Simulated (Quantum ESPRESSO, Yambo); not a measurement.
Two runs on HfS2 (1T monolayer).

The cell holds 3 atoms: 1 Hf and 2 S. Cell: a = 3.650 Å, b = 3.650 Å, c = 16.000 Å, α = 90.0°, β = 90.0°, γ = 120.0°. Vacuum lies along c.

```xyz
3
Lattice="3.6503 0.0000 0.0000 -1.8252 3.1613 0.0000 0.0000 0.0000 16.0000" Properties=species:S:1:pos:R:3
Hf    0.0000    0.0000    8.0000
S     0.0000    2.1075    9.4452
S     1.8252    1.0538    6.5548
```

The structure was relaxed with PBE. The runs that relaxed it are not among those shown. Spin-orbit coupling is left out unless a run names it.

The first (Yambo, G0W0 on PBE, norm-conserving files, 6×6×1 mesh, 178 bands, screening to 142.9 eV, Godby-Needs plasmon pole) moved the gap on the mesh from 1.33 eV to 2.97 eV.

What gap does the second give (Yambo, G0W0 on PBE, norm-conserving files, 6×6×1 mesh, 369 bands, screening to 176.9 eV, Godby-Needs plasmon pole)?

2.98 eV, that is +0.01 eV from the first. More bands and a higher cutoff deepen the correlation part, unequally for the two edges.

In the G0W0 run levels were corrected at 2 k points alone, so a gap called «on the mesh» is the least over those, and an edge elsewhere would be missed.

The many-body steps are scalar-relativistic: spin-orbit coupling is not in them.

Measured cost of this study's runs, whether or not they are used above (PBE, HfS2, 3 atoms, cutoff 50 Ry), all on 8 MPI ranks of Arm Neoverse V1, shared host:

| program | run | k-mesh | bands | wall time |
| --- | --- | --- | --- | --- |
| Quantum ESPRESSO's pw.x | SCF | 9×9×1 | – | 6.1 s |
| Quantum ESPRESSO's pw.x | states at fixed density | 6×6×1 | 369 | 49 s |

Each time is that of one step. Some steps read the files of earlier runs, which need not all be listed here.

[Paths, hosts, dates, memory and timing lines, banners, echoed tables and standing remarks are left out of the program output.]

[Logs are printed without paths, hosts, clocks, repeated set-up lines and the standing remarks that a program may print on its own settings, such as how far it seeks lower states.]

[Runs of the session that timed out or met a known fault of the program may be left out.]

[Hosts, paths, dates, database ids (printed as entryN), source tags and the programs' standing remarks are cut or masked in the printed files.]

[This study's Quantum ESPRESSO runs used version 7.5.]
